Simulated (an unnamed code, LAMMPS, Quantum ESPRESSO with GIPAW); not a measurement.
# What 31P and 17O NMR sees in a model amorphous phosphorus-doped silica

The model is an amorphous phosphorus-doped silica of 40 atoms, P2Si11O27, relaxed by DFT.

```xyz
40
Lattice="8.0636 -0.0706 -0.2621 -0.0706 7.9484 -0.3123 -0.2621 -0.3123 8.2936" Properties=species:S:1:pos:R:3 pbc="T T T"
P     4.4066    0.9238    3.0330
P     1.6674    6.3518    1.6134
Si    3.9487    1.6818    0.1649
Si    6.9478    1.9203    4.2704
Si    6.2051    0.2783    6.8894
Si    0.1539    3.9609    0.6273
Si    1.0345    1.1181    0.6689
Si    1.9211    6.5167    4.7599
Si    5.1548    4.4186    0.3590
Si    4.7263    5.6073    5.8341
Si    0.5633    3.9680    5.8116
Si    1.6836    1.5474    4.4699
Si    5.6740    6.1181    3.0566
O     5.5613    1.9337    3.3423
O     1.1008    7.8456    1.4753
O     7.0685    6.7767    3.1225
O     0.2384    1.6100    3.7031
O     0.4293    3.8509    7.4116
O     1.7058    0.1605    5.2928
O     7.2309    3.4211    4.8335
O     2.0828    6.2308    3.1354
O     3.2516    6.2576    5.6415
O     7.4854    0.4162    7.8764
O     6.6197    3.6561    0.3910
O     2.1723    0.8864    8.0967
O     0.4612    5.3296    1.4932
O     6.6371    0.9689    5.5080
O     0.8636    2.6325    1.2870
O     4.0265    3.2364    0.5965
O     4.5101    7.4967    3.3311
O     1.7723    2.9134    5.3629
O     4.6713    4.5485    7.0812
O     4.3712    0.7755    1.5042
O     5.1721    5.4363    1.6249
O     5.8428    6.6658    6.3746
O     5.1317    5.1432    4.3118
O     4.8078    0.9984    7.3587
O     0.8264    5.4968    5.3762
O     2.7365    6.0841    0.6385
O     3.0664    1.5868    3.5026
```

Atoms are numbered through the whole cell, in this order.

```csv
atom,surroundings,further,mean bond (Å),bridge angle (°)
P1,Q4,next 4 Si,1.546,140
P2,Q3,next 3 Si,1.561,144
O14,bridging P-O-Si,-,1.617,136
O15,bridging P-O-Si,-,1.633,140
O16,non-bridging Si-O,-,1.544,-
O17,bridging Si-O-Si,-,1.635,120
O18,bridging Si-O-Si,-,1.612,165
O19,bridging Si-O-Si,-,1.623,141
O20,bridging Si-O-Si,-,1.634,125
O21,bridging P-O-Si,-,1.620,155
O22,bridging Si-O-Si,-,1.620,151
O23,bridging Si-O-Si,-,1.618,171
O24,bridging Si-O-Si,-,1.633,144
O25,bridging Si-O-Si,-,1.639,133
O26,bridging P-O-Si,-,1.617,136
O27,bridging Si-O-Si,-,1.598,168
O28,bridging Si-O-Si,-,1.644,130
O29,bridging Si-O-Si,-,1.633,133
O30,bridging P-O-Si,-,1.670,134
O31,bridging Si-O-Si,-,1.650,130
O32,bridging Si-O-Si,-,1.642,154
O33,bridging P-O-Si,-,1.604,139
O34,bridging Si-O-Si,-,1.644,159
O35,bridging Si-O-Si,-,1.616,143
O36,bridging Si-O-Si,-,1.661,127
O37,bridging Si-O-Si,-,1.627,153
O38,bridging Si-O-Si,-,1.615,144
O39,non-bridging P-O,-,1.471,-
O40,bridging P-O-Si,-,1.628,150
```

**Question.** What NMR parameters does DFT with PBE give for these sites (GIPAW shieldings, PAW field gradients)?

To turn shieldings into shifts, lines fitted to measured solids are used. 31P: δ = (280.8 − σ) / 1.327, zero at 85 % H3PO4, fitted to 6 measured sites in AlPO4, BPO4, CaHPO4·2H2O, GaPO4, Li3PO4 and NH4H2PO4, with a scatter of 0.93 ppm (standard error over the points kept); 17O: δ = (263.5 − σ) / 1.182, zero at liquid water, fitted to 7 measured sites in Al2O3, Li2SO4·H2O, MgO, Na2Si2O5 and SiO2, with a scatter of 5.0 ppm (standard error over the points kept). Those crystals were relaxed in atoms and cell by the unnamed code on the PAW set used for this model (soft_1). The σ that goes into the lines is σ_iso plus the shape term of a spherical sample, 7.7 ppm here. Of the shifts, all of 31P (fitted from -29.55 to 10.8 ppm) and some of 17O (fitted from -8 to 109 ppm) lie beyond the fitted range, where the error can exceed the scatter.

σ_iso holds no macroscopic shape term. C_Q is for 17O.

```csv
atom,σ_iso (ppm),span (ppm),δ_iso (ppm),C_Q (MHz),η_Q
P1,317.5,57.3,-33.5,-,-
P2,324.2,240.9,-38.6,-,-
O14,168.3,-,74.1,-8.05,0.24
O15,152.1,-,87.7,-8.64,0.20
O16,154.3,-,85.9,-3.12,0.43
O17,169.0,-,73.4,-6.27,0.68
O18,209.7,-,39.0,-6.69,0.00
O19,200.3,-,47.0,-6.43,0.36
O20,181.4,-,63.0,-5.57,0.43
O21,163.4,-,78.2,-8.87,0.16
O22,196.7,-,50.0,-6.47,0.20
O23,217.9,-,32.1,-7.02,0.10
O24,201.0,-,46.3,-6.11,0.29
O25,197.5,-,49.3,-6.51,0.41
O26,155.6,-,84.7,-8.06,0.13
O27,202.9,-,44.7,-6.63,0.08
O28,188.6,-,56.8,-6.47,0.45
O29,202.0,-,45.5,-6.03,0.27
O30,140.5,-,97.6,-7.46,0.28
O31,190.7,-,55.1,-5.91,0.24
O32,204.8,-,43.1,-7.30,0.20
O33,158.4,-,82.4,-7.57,0.30
O34,202.9,-,44.7,-7.54,0.17
O35,210.2,-,38.6,-5.86,0.29
O36,182.4,-,62.1,-6.57,0.47
O37,215.9,-,33.7,-6.73,0.20
O38,211.0,-,37.9,-6.56,0.38
O39,120.1,-,114.8,-5.11,0.13
O40,167.9,-,74.4,-8.75,0.12
```

The mean 31P shift doesn't fall clearly at every step from Q3 to Q4 here (+5.1 ppm per bridge), as the usual order would have it; the classes hold few atoms. Non-bridging oxygens have smaller couplings than bridging ones (mean P_Q 4.2 against 7.1 MHz). Over the 18 sites of class bridging Si-O-Si, δ_iso falls with the mean bridging angle, by 0.55 ppm for each degree (correlation -0.79). The shares of structural units belong to this one small cell, cooled at 100 K/ps, and are not those of a real glass. In tests on four oxide crystals this set-up gave field gradients 4 to 9 % above those of a second PAW code at oxygen, and 6 % below at Al in corundum. The response used a single k-point, (¼, ¼, ¼). In tests on three oxide cells of about 25 atoms that left errors of 1 to 3.5 ppm on Si and Al, under 1 ppm on B, Li and H and 5 to 12 ppm on O (r.m.s., against a shifted 2×2×2 mesh); other nuclei were not tested. Spans missed by up to 10 ppm on Si and Al and by tens of ppm on O, so none are given for anions. With no modifier, H or F in the cell, an oxygen on one silicon alone is a defect left by the quench.

Wall times in the study that this comes from, which may hold more runs than are used here (PBE, Si11P2O27, 40 atoms), on shared hosts:

| program | run | k-mesh | cutoff | hardware | wall time |
| --- | --- | --- | --- | --- | --- |
| unnamed code | SCF and fields at the nuclei | 2×2×2 | 420 eV | 4 threads of Arm Neoverse V1 | 22 s |

Each time is that of one step. Some steps read the files of earlier runs, which need not all be listed here.

[Logs are printed without paths, hosts, clocks, repeated set-up lines and the standing remarks that a program may print on its own settings, such as how far it seeks lower states.]

[Hosts, paths, dates, database ids (printed as entryN), source tags and the programs' standing remarks are cut or masked in the printed files.]

[Where a shifted k mesh is named, it is that of the shielding runs; field gradients and relaxations by the unnamed code can have run on the unshifted mesh.]

[This study's Quantum ESPRESSO runs used a patched development version (8.0dev).]
